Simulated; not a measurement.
# h-BN of n layers: modes against thickness, part 2 of 2

Aim: how do the zone-centre modes of h-BN of n layers change with n?

DFT PBE+D3(BJ), scalar-relativistic, plane waves, PAW; PAW set soft_1.

So far. Step 3 (A member of the series: n = 2): The largest force component left is 0.16 meV/Å. Step 4 (Modes of this member: n = 2): With the three translations set apart, the lowest mode of the cell is real, 29.9 cm⁻¹, and the highest lies at 1352.1 cm⁻¹.

### Step 6. Relaxation of a member: n = 4

The relaxation for n = 4 is finished with tight tolerances.

input.yaml

```yaml
crystal:
  lattice:
    - [2.5064753572, 0.0, 0.0]
    - [-1.2532376786, 2.1706713333, 0.0]
    - [0.0, 0.0, 43.77996844]
  atoms:
    - { symbol: B, position: [0.3333333333, 0.6666666667, 0.1828239334] }
    - { symbol: "N", position: [0.6666666667, 0.3333333333, 0.1827866541] }
    - { symbol: B, position: [0.6666666667, 0.3333333333, 0.2589521259] }
    - { symbol: "N", position: [0.3333333333, 0.6666666667, 0.2589500188] }
    - { symbol: B, position: [0.3333333333, 0.6666666667, 0.3346983706] }
    - { symbol: "N", position: [0.6666666667, 0.3333333333, 0.3347004777] }
    - { symbol: B, position: [0.6666666667, 0.3333333333, 0.4108265631] }
    - { symbol: "N", position: [0.3333333333, 0.6666666667, 0.4108638424] }
  periodic: [true, true, false]
kpoints:
  mp_grid: { grid: [12, 12, 1] }
hamiltonian:
  xc: pbe
  dispersion: d3bj
  pseudopotentials: { kind: paw, paw: { folder: soft_1 } }
scf:
  occupations: { method: fixed }
output:
  forces: true
  stress: true
  eigenvalues: true
relax:
  adjacent_minimum: "off"
  f_tol: 0.001
  max_steps: 60
  cell: { stress_2d_tol: 0.002 }
```

Launch:

```sh
$ dft run input.yaml --threads 8 --pin off --max-ram 20480MiB --backend cpu --events-out ev --progress --plain --runs-dir out
```

Numbers of over 12 decimals in the logs are rounded to 6 here.

The log of the run:

```text
[...]
Crystal: 8 atoms, lattice volume = 238.195 Å³
Basis set: ecut = 420 eV, 4653 PW (Γ), exchange–correlation on 36×36×600 points (8 copies of the dense FFT grid, shifted against one another)
Bands: 24, of which v1, the nominal top of the filled ones, is band 16 counted from 1 (15 counted from 0)
Symmetry: 12 space group operations
[...]
k-points: 19 of 144
[...]
atoms:
    - { symbol: B, position: [0.333333, 0.666667, 0.182824] }
    - { symbol: N, position: [0.666667, 0.333333, 0.182787] }
    - { symbol: B, position: [0.666667, 0.333333, 0.258952] }
    - { symbol: N, position: [0.333333, 0.666667, 0.2589500188] }
    - { symbol: B, position: [0.333333, 0.666667, 0.334698] }
    - { symbol: N, position: [0.666667, 0.333333, 0.3347004777] }
    - { symbol: B, position: [0.666667, 0.333333, 0.410827] }
    - { symbol: N, position: [0.333333, 0.666667, 0.410864] }
[key lines of the parts left out:]
SCF converged after 7 iterations
Free energy (F): -2170.652786 eV
Fermi energy:    -5.859730 eV
P = ½ c Tr σ = -0.0013 N/m
```

Wall time 3.4 s (8 threads of Arm Neoverse V1, shared host); peak memory 0.73 GiB; 24 s of CPU time.

Little changed from the start: no atom moved by 0.005 Å and no cell edge by 0.1 %.

The largest force component left is 0.055 meV/Å.

### Step 7. Zone-centre modes of the member: n = 4

The zone-centre modes follow for n = 4.

input.yaml: that of step 6 with these lines changed.

```diff
@@ -24,9 +24,4 @@
 output:
-  forces: true
-  stress: true
   eigenvalues: true
-relax:
-  adjacent_minimum: "off"
-  f_tol: 0.001
-  max_steps: 60
-  cell: { stress_2d_tol: 0.002 }
+phonons:
+  method: dfpt
```

The log of the run:

```text
[...]
Crystal: 8 atoms, lattice volume = 238.195 Å³
Basis set: ecut = 420 eV, 4653 PW (Γ), exchange–correlation on 36×36×600 points (8 copies of the dense FFT grid, shifted against one another)
Bands: 24, of which v1, the nominal top of the filled ones, is band 16 counted from 1 (15 counted from 0)
Symmetry: 12 space group operations
[...]
° read free of the cell's end (the report's vacuum.weakly_bound_levels)
[...]
ASR residual: 4.961e-5 → 0.000e0 eV/Å²; symmetrization residual: 4.114e-6 eV/Å²
[...]
ASR residual per site (eV/Å²): 2.51e-5 4.55e-5 4.96e-5 2.06e-5 3.38e-5 3.29e-5 2.25e-5 4.58e-5
  Γ frequencies (cm⁻¹): 0.00 0.00 0.00 17.11 17.11 31.14 31.14 41.45 41.45 42.98 79.30 106.12 796.73 799.00 801.41 803.22 1353.01 1353.01 1353.03 1353.03 1353.45 1353.45 1353.46 1353.46
[...]
[key lines of the parts left out:]
SCF converged after 11 iterations
Free energy (F): -2170.652786 eV
Fermi energy:    -5.859729 eV
```

It took 62 s on 8 threads; peak memory 1.3 GiB; 7.3 min of CPU time.

Numbers from this step:

* sum-rule residual before enforcement: 4.96e-5 eV/Å²
* highest mode at the zone centre of this cell (no LO-TO term): 1353 cm⁻¹
* lowest mode at the zone centre of this cell, translations apart: 17.11 cm⁻¹

Without the LO-TO term. Patterns of degenerate modes are one choice out of their space. The modes at Γ (shares of kinetic energy by element, %):

```
mode  frequency (cm⁻¹)      symmetry  B %  N %
   1               0.0      acoustic   44   56
   2               0.0      acoustic   44   56
   3               0.0      acoustic   44   56
   4              17.1            Eg   44   56
   5              17.1            Eg   44   56
   6              31.1            Eu   44   56
   7              31.1            Eu   44   56
   8              41.5            Eg   44   56
   9              41.5            Eg   44   56
  10              43.0           A1g   44   56
  11              79.3           A2u   44   56
  12             106.1           A1g   44   56
  13             796.7           A1g   56   44
  14             799.0           A2u   56   44
  15             801.4           A1g   56   44
  16             803.2           A2u   56   44
  17            1353.0  not assigned   56   44
  18            1353.0  not assigned   56   44
  19            1353.0  not assigned   56   44
  20            1353.0  not assigned   56   44
  21            1353.5  not assigned   56   44
  22            1353.5  not assigned   56   44
  23            1353.5  not assigned   56   44
  24            1353.5  not assigned   56   44
```

With the three translations set apart, the lowest mode of the cell is real, 17.1 cm⁻¹, and the highest lies at 1353.5 cm⁻¹.

### Step 8. The series together

The members are set side by side.

Levels are modes at the zone centre of the cell, translations apart; they are counted by rank, so a column need not follow one mode. Cells along the series:

```
n  atoms in the cell  space group  first cell vector (Å)  lowest level (cm⁻¹)  second level from below (cm⁻¹)  third level from below (cm⁻¹)  highest level (cm⁻¹)  gap on mesh (eV)
2                  4        P-3m1                  2.507                29.92                           76.54                          798.6                  1352             4.508
4                  8        P-3m1                  2.506                17.11                           31.14                          41.45                  1354             4.324
```

### Step 9. Outcome

```
members              : 2
highest level, n = 2 : 1352 cm⁻¹
highest level, n = 4 : 1354 cm⁻¹
```

What this shows: From n = 2 to 4 the lowest level goes from 29.9 to 17.1 cm⁻¹ and the highest from 1352.1 to 1353.5 cm⁻¹. These are levels by rank and need not be the same mode. In a stack of layers the lowest modes move whole layers against each other, so they test the dispersion term. These are harmonic frequencies at zero temperature: anharmonic shifts, linewidths and thermal expansion are left out. In the phonons the program holds the C6 weights of the dispersion term fixed, leaving out their change with coordination. In a sheet the LO-TO splitting vanishes at the zone centre, so no such term is missing here.

[Logs are printed without paths, hosts, clocks, repeated set-up lines and the standing remarks that a program may print on its own settings, such as how far it seeks lower states.]

[Hosts, paths, dates, database ids (printed as entryN), source tags and the programs' standing remarks are cut or masked in the printed files.]
